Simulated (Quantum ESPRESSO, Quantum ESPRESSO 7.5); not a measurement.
**In2Se2, 2 layers, AA' stacking against a metal electrode, stepped through the charge of the slab**

What law, if any, do the results for In2Se2, 2 layers, AA' stacking against a metal electrode follow against the charge of the slab?

Method: plane-wave DFT, PBE, GBRV ultrasoft pseudopotentials (geometry by pw.x at PBE-D3(BJ), GBRV ultrasoft), in Quantum ESPRESSO 7.5.

**1. The structure**

The cell holds 8 atoms: 4 Se and 4 In. Cell: a = 4.134 Å, b = 4.134 Å, c = 29.486 Å, α = 90.0°, β = 90.0°, γ = 120.0°. It derives from In2Se2. Vacuum lies along c.

Set-up: The slab is relaxed neutral under PBE-D3(BJ), then held. ESM with bc3: vacuum below and a metal electrode about 6 Å above the top atoms. Fermi-Dirac smearing of 0.004 Ry and a dense mesh. Charges are set per cell from the starting area.

Members 2, 3, 4.5, 6, 7 and 8 took the same steps and show in the table alone.

**2. Relaxing cell and ions of the reference**

What the set-up leaves free in this member is relaxed.

Contents of ref.relax.in:

```
&control
  prefix = 'ref.relax'
  outdir = './out'
  pseudo_dir = './pseudo'
  nstep = 80
  forc_conv_thr = 0.0004
  calculation = 'vc-relax'
  etot_conv_thr = 1e-06
/
&system
  ibrav = 0
  nat = 8
  ntyp = 2
  ecutwfc = 50
  ecutrho = 250
  vdw_corr = 'grimme-d3'
  dftd3_version = 4
  occupations = 'smearing'
  smearing = 'fd'
  degauss = 0.004
/
&electrons
  conv_thr = 1e-09
  mixing_beta = 0.4
  electron_maxstep = 120
  mixing_mode = 'plain'
/
&ions
/
&cell
  cell_dofree = '2Dxy'
  press_conv_thr = 0.3
/
ATOMIC_SPECIES
  Se  78.9710  se_pbe_v1.uspp.F.UPF
  In  114.8180  in_pbe_v1.4.uspp.F.UPF
CELL_PARAMETERS angstrom
  4.13400000000000 0.00000000000000 0.00000000000000
  -2.06700000000000 3.58014901924487 0.00000000000000
  0.00000000000000 0.00000000000000 29.48581892826889
ATOMIC_POSITIONS crystal
  Se  0.333333333300 0.666666666700 0.271316866574
  In  0.000000000000 0.000000000000 0.310368002813
  In  0.000000000000 0.000000000000 0.406685490447
  Se  0.333333333300 0.666666666700 0.445736626685
  Se  0.000000000000 0.000000000000 0.554263373315
  In  0.333333333300 0.666666666700 0.593314509553
  In  0.333333333300 0.666666666700 0.689631997187
  Se  0.000000000000 0.000000000000 0.728683133426
K_POINTS automatic
  6 6 1 0 0 0
```

Started as:

```bash
> OMP_NUM_THREADS=1 mpirun -n 4 pw.x -nk 2 -in ref.relax.in > ref.relax.out
```

What it wrote:

```text
Program PWSCF v.7.5 starts
[citation notice left out]

     Parallel version (MPI & OpenMP), running on       4 processor cores
     Number of MPI processes:                 4
     Threads/MPI process:                     1

     MPI processes distributed on     1 nodes
[...]
Current dimensions of program PWSCF are:
     Max number of different atomic species (ntypx) = 10
     Max number of k-points (npk) =  40000
     Max angular momentum in pseudopotentials (lmaxx) =  4
     Message from routine setup:
     using ibrav=0 with symmetry is DISCOURAGED, use correct ibrav instead

     K-points division:     npool     =       2
     R & G space division:  proc/nbgrp/npool/nimage =       2
     Subspace diagonalization in iterative solution of the eigenvalue problem:
     a serial algorithm will be used

     Parallelization info
     --------------------
     sticks:   dense  smooth     PW     G-vecs:    dense   smooth      PW
     Min         522     423    124                98311    70447   10974
     Max         523     424    129                98314    70474   10977
     Sum        1045     847    253               196625   140921   21951

     Using Slab Decomposition

     bravais-lattice index     =            0
     lattice parameter (alat)  =       7.8121  a.u.
     unit-cell volume          =    2944.9734 (a.u.)^3
     number of atoms/cell      =            8
     number of atomic types    =            2
     number of electrons       =        76.00
     number of Kohn-Sham states=           46
     kinetic-energy cutoff     =      50.0000  Ry
     charge density cutoff     =     250.0000  Ry
     scf convergence threshold =      1.0E-09
     mixing beta               =       0.4000
     number of iterations used =            8  plain     mixing
     energy convergence thresh.=      1.0E-06
     force convergence thresh. =      4.0E-04
     press convergence thresh. =      3.0E-01
     Exchange-correlation=  SLA  PW   PBX  PBC
                           (   1   4   3   4   0   0   0)
     nstep                     =           80

     celldm(1)=   7.812128  celldm(2)=   0.000000  celldm(3)=   0.000000
     celldm(4)=   0.000000  celldm(5)=   0.000000  celldm(6)=   0.000000

     crystal axes: (cart. coord. in units of alat)
               a(1) = (   1.000000   0.000000   0.000000 )
               a(2) = (  -0.500000   0.866025   0.000000 )
               a(3) = (   0.000000   0.000000   7.132515 )

     reciprocal axes: (cart. coord. in units 2 pi/alat)
               b(1) = (  1.000000  0.577350 -0.000000 )
               b(2) = (  0.000000  1.154701  0.000000 )
               b(3) = (  0.000000 -0.000000  0.140203 )

     PseudoPot. # 1 for Se read from file:
     ./pseudo/se_pbe_v1.uspp.F.UPF
     Pseudo is Ultrasoft + core correction, Zval =  6.0
     Generated by new atomic code, or converted to UPF format
     Using radial grid of  877 points,  6 beta functions with:
                l(1) =   0
                l(2) =   0
                l(3) =   1
                l(4) =   1
                l(5) =   2
                l(6) =   2
     Q(r) pseudized with  8 coefficients,  rinner =    1.300   1.300   1.300
                                                       1.300   1.300

     PseudoPot. # 2 for In read from file:
     ./pseudo/in_pbe_v1.4.uspp.F.UPF
     Pseudo is Ultrasoft + core correction, Zval = 13.0
     Generated by new atomic code, or converted to UPF format
     Using radial grid of  889 points,  6 beta functions with:
                l(1) =   0
                l(2) =   0
                l(3) =   1
                l(4) =   1
                l(5) =   2
                l(6) =   2
     Q(r) pseudized with  6 coefficients,  rinner =    1.400   1.400   1.400
                                                       1.400   1.400

     atomic species   valence    mass     pseudopotential
     Se                6.00    78.97100     Se( 1.00)
     In               13.00   114.81800     In( 1.00)

     12 Sym. Ops., with inversion, found ( 6 have fractional translation)

   Cartesian axes

     site n.     atom                  positions (alat units)
         1        Se     tau(   1) = (  -0.0000000   0.5773503   1.9351717  )
         2        In     tau(   2) = (   0.0000000   0.0000000   2.2137046  )
         3        In     tau(   3) = (   0.0000000   0.0000000   2.9006905  )
         4        Se     tau(   4) = (  -0.0000000   0.5773503   3.1792234  )
         5        Se     tau(   5) = (   0.0000000   0.0000000   3.9532921  )
         6        In     tau(   6) = (  -0.0000000   0.5773503   4.2318249  )
         7        In     tau(   7) = (  -0.0000000   0.5773503   4.9188109  )
         8        Se     tau(   8) = (   0.0000000   0.0000000   5.1973437  )

     --------------------------------------------
     DFT-D3 Dispersion Correction (3-body terms):
     --------------------------------------------
       Reference C6 values for interpolation:

         atom   Coordination number   C6
         Se         0.000           427.35
         Se         0.990           427.57
         Se         1.981           421.05
         In         0.000          1515.48
         In         0.963          1357.98
         In         1.938           855.83
         In         2.935           621.66

       Values used:

         atom   Coordination number  R0_AB[au]  C6      C8
         Se         2.973            3.332    421.05  29958.36
         In         4.263            4.027    621.66  91928.86
         In         4.283            4.027    621.66  91928.86
         Se         3.034            3.332    421.05  29958.36
         Se         3.034            3.332    421.05  29958.36
         In         4.283            4.027    621.66  91928.86
         In         4.263            4.027    621.66  91928.86
         Se         2.973            3.332    421.05  29958.36

         Molecular C6 ( Ry / a.u.^6 ) =     33018.83

     number of k points=     7  Fermi-Dirac smearing, width (Ry)=  0.0040
                       cart. coord. in units 2pi/alat
        k(    1) = (   0.0000000   0.0000000   0.0000000), wk =   0.0555556
        k(    2) = (   0.0000000   0.1924501   0.0000000), wk =   0.3333333
        k(    3) = (   0.0000000   0.3849002   0.0000000), wk =   0.3333333
        k(    4) = (   0.0000000  -0.5773503   0.0000000), wk =   0.1666667
        k(    5) = (   0.1666667   0.2886751   0.0000000), wk =   0.3333333
        k(    6) = (   0.1666667   0.4811252   0.0000000), wk =   0.6666667
        k(    7) = (   0.3333333   0.5773503   0.0000000), wk =   0.1111111
[...]
new unit-cell volume =   2937.03897 a.u.^3 (   435.22427 Ang^3 )
     density =      2.95750 g/cm^3

CELL_PARAMETERS (angstrom)
   4.128427296  -0.000000000   0.000000000
  -2.064213648   3.575322916   0.000000000
   0.000000000   0.000000000  29.485818928

ATOMIC_POSITIONS (crystal)
Se               0.3333333333        0.6666666667        0.2705822926
In              -0.0000000000       -0.0000000000        0.3112807161
In               0.0000000000        0.0000000000        0.4058494504
Se               0.3333333333        0.6666666667        0.4465044880
Se               0.0000000000        0.0000000000        0.5534955120
In               0.3333333333        0.6666666667        0.5941505496
In               0.3333333333        0.6666666667        0.6887192839
Se              -0.0000000000       -0.0000000000        0.7294177074

[...]
NEW-OLD atomic charge density approx. for the potential
     New effective cutoffs (rho, wfc):  250.56   50.12

     negative rho (up, down):  6.233E-04 0.000E+00

     total cpu time spent up to now is      116.0 secs

     per-process dynamical memory:   132.4 Mb

     Self-consistent Calculation

     iteration #  1     ecut=    50.00 Ry     beta= 0.40
     Davidson diagonalization with overlap
     ethr =  1.00E-06,  avg # of iterations =  7.6

     negative rho (up, down):  6.244E-04 0.000E+00

     total cpu time spent up to now is      125.5 secs

     total energy              =    -708.76996149 Ry
     estimated scf accuracy    <       0.00165558 Ry

[...]
iteration #  9     ecut=    50.00 Ry     beta= 0.40
[...]
negative rho (up, down):  6.284E-04 0.000E+00

[...]
End of self-consistent calculation

[...]
the Fermi energy is     1.0495 ev

!    total energy              =    -708.77062999 Ry
     estimated scf accuracy    <          1.4E-10 Ry
     smearing contrib. (-TS)   =      -0.00001249 Ry
     internal energy E=F+TS    =    -708.77061750 Ry

     The total energy is F=E-TS. E is the sum of the following terms:
     one-electron contribution =   -2990.88907744 Ry
     hartree contribution      =    1529.84006461 Ry
     xc contribution           =    -269.92445279 Ry
     ewald contribution        =    1022.34351841 Ry
     DFT-D3 Dispersion         =      -0.14067031 Ry

     convergence has been achieved in   9 iterations

     negative rho (up, down):  6.284E-04 0.000E+00

     Forces acting on atoms (cartesian axes, Ry/au):

     atom    1 type  1   force =    -0.00000000   -0.00000000   -0.00850443
     atom    2 type  2   force =     0.00000000    0.00000000    0.00561264
     atom    3 type  2   force =     0.00000000    0.00000000   -0.00435068
     atom    4 type  1   force =     0.00000000    0.00000000    0.00915329
     atom    5 type  1   force =    -0.00000000   -0.00000000   -0.00915329
     atom    6 type  2   force =     0.00000000    0.00000000    0.00435068
     atom    7 type  2   force =     0.00000000    0.00000000   -0.00561264
     atom    8 type  1   force =     0.00000000    0.00000000    0.00850443

     Total force =     0.020324     Total SCF correction =     0.000043

     Computing stress (Cartesian axis) and pressure

     negative rho (up, down):  6.284E-04 0.000E+00
          total   stress  (Ry/bohr**3)                   (kbar)     P=       -2.69
  -0.00004172   0.00000000   0.00000000           -6.14        0.00        0.00
   0.00000000  -0.00004172   0.00000000            0.00       -6.14        0.00
   0.00000000   0.00000000   0.00002849            0.00        0.00        4.19

     Energy error            =      2.3E-03 Ry
     Gradient error          =      9.2E-03 Ry/Bohr
     Cell gradient error     =      6.1E+00 kbar

     number of scf cycles    =   3
     number of bfgs steps    =   2

     enthalpy           old  =    -708.7683386052 Ry
     enthalpy           new  =    -708.7706299939 Ry

     CASE: enthalpy          _new < enthalpy          _old

     new trust radius        =       0.0365016688 bohr
     new conv_thr            =       0.0000000002 Ry

     new unit-cell volume =   2920.25653 a.u.^3 (   432.73737 Ang^3 )
     density =      2.97450 g/cm^3

CELL_PARAMETERS (angstrom)
   4.116615342   0.000000000   0.000000000
  -2.058307671   3.565093464   0.000000000
   0.000000000   0.000000000  29.485818928

ATOMIC_POSITIONS (crystal)
Se               0.3333333333        0.6666666667        0.2699657947
In               0.0000000000        0.0000000000        0.3118463536
In               0.0000000000        0.0000000000        0.4053634858
Se               0.3333333333        0.6666666667        0.4471595775
Se               0.0000000000       -0.0000000000        0.5528404225
In               0.3333333333        0.6666666667        0.5946365142
In               0.3333333333        0.6666666667        0.6881536464
Se               0.0000000000        0.0000000000        0.7300342053

[...]
NEW-OLD atomic charge density approx. for the potential
     New effective cutoffs (rho, wfc):  252.00   50.40

     negative rho (up, down):  6.267E-04 0.000E+00

     total cpu time spent up to now is      166.5 secs

     per-process dynamical memory:   132.4 Mb

[...]
!    total energy              =    -708.77215513 Ry
[...]
Total force =     0.015022     Total SCF correction =     0.000034
[...]
number of bfgs steps    =   3
[...]
new trust radius        =       0.0266194927 bohr
[...]
!    total energy              =    -708.77289489 Ry
[...]
Total force =     0.018639     Total SCF correction =     0.000027
[...]
number of bfgs steps    =   4
[...]
new trust radius        =       0.0292814420 bohr
[...]
!    total energy              =    -708.77371650 Ry
[...]
Total force =     0.019159     Total SCF correction =     0.000034
[...]
number of bfgs steps    =   5
[...]
new trust radius        =       0.0439221630 bohr
[...]
!    total energy              =    -708.77482861 Ry
[...]
Total force =     0.017069     Total SCF correction =     0.000031
[...]
number of bfgs steps    =   6
[...]
new trust radius        =       0.0658832445 bohr
[...]
!    total energy              =    -708.77599239 Ry
[...]
Total force =     0.011324     Total SCF correction =     0.000018
[...]
number of bfgs steps    =   7
[...]
new trust radius        =       0.0594353076 bohr
[...]
!    total energy              =    -708.77639504 Ry
[...]
Total force =     0.004070     Total SCF correction =     0.000019
[...]
number of bfgs steps    =   8
[...]
new trust radius        =       0.0027229135 bohr
[...]
!    total energy              =    -708.77651049 Ry
[...]
Total force =     0.002118     Total SCF correction =     0.000013
[...]
number of bfgs steps    =  17
[...]
new trust radius        =       0.0080370390 bohr
[...]
!    total energy              =    -708.77652008 Ry
[...]
Total force =     0.002688     Total SCF correction =     0.000014
[...]
number of bfgs steps    =  18
[...]
new trust radius        =       0.0120555585 bohr
[...]
Self-consistent Calculation

     iteration #  1     ecut=    50.00 Ry     beta= 0.40
[...]
neg
[key lines of the parts left out:]
the Fermi energy is     1.3889 ev
convergence has been achieved in  10 iterations
```

It took 22 min on 4 MPI ranks of Arm Neoverse V1, shared host; peak memory 1.2 GiB.

Relaxation path (22 of 26):

```
step  energy less that of the first step (eV)  largest force (eV/Å)  volume (Å³)
   1                                   0.0000                0.6227       436.40
   2                                  -0.0408                0.3983       436.17
   3                                  -0.0720                0.2353       435.22
   5                                  -0.1028                0.2446       430.61
   6                                  -0.1140                0.2504       428.27
   7                                  -0.1291                0.2205       424.78
   8                                  -0.1450                0.1489       419.57
   9                                  -0.1505                0.0516       414.90
  11                                  -0.1511                0.0371       415.27
  12                                  -0.1515                0.0325       415.58
  13                                  -0.1518                0.0213       415.93
  14                                  -0.1518                0.0162       416.03
  15                                  -0.1519                0.0118       416.01
  16                                  -0.1519                0.0143       415.96
  18                                  -0.1520                0.0298       415.76
  19                                  -0.1522                0.0383       415.62
  20                                  -0.1524                0.0447       415.46
  21                                  -0.1526                0.0459       415.28
  22                                  -0.1529                0.0350       415.10
  24                                  -0.1531                0.0060       415.20
  25                                  -0.1531                0.0026       415.25
  26                                  -0.1515                0.0034       415.25
```

| cell as run | before | after | change |
| --- | --- | --- | --- |
| a (Å) | 4.134 | 4.033 | -2.5 % |
| b (Å) | 4.134 | 4.033 | -2.5 % |

The atoms that moved most (Å, along periodic axes as changes of fractional coordinates times the final cell, across vacuum about the mean position):

| atom | dx | dy | dz | length |
| --- | --- | --- | --- | --- |
| Se8 | 0.000 | 0.000 | 0.153 | 0.153 |
| Se1 | 0.000 | 0.000 | -0.153 | 0.153 |
| Se4 | 0.000 | 0.000 | 0.077 | 0.077 |
| Se5 | 0.000 | 0.000 | -0.077 | 0.077 |
| In3 | 0.000 | 0.000 | -0.059 | 0.059 |
| In6 | 0.000 | 0.000 | 0.059 | 0.059 |
| In2 | 0.000 | 0.000 | -0.013 | 0.013 |
| In7 | 0.000 | 0.000 | 0.013 | 0.013 |

 The last row is no step: it is a fresh SCF in the final cell with a new plane-wave basis, +2 meV from the row before.

This step gave:

```
free energy  : -9643.3952 eV
Fermi energy : 1.392 eV
```

(Continued in part 2 of 3.)

[Logs are printed without paths, hosts, clocks, repeated set-up lines and the standing remarks that a program may print on its own settings, such as how far it seeks lower states.]

[Hosts, paths, dates, database ids (printed as entryN), source tags and the programs' standing remarks are cut or masked in the printed files.]

[Maps of the electrostatic potential energy from the unnamed code leave out the sawtooth potential of an applied field or a dipole correction, so their vacuum need not be flat; planar profiles and work functions include it.]
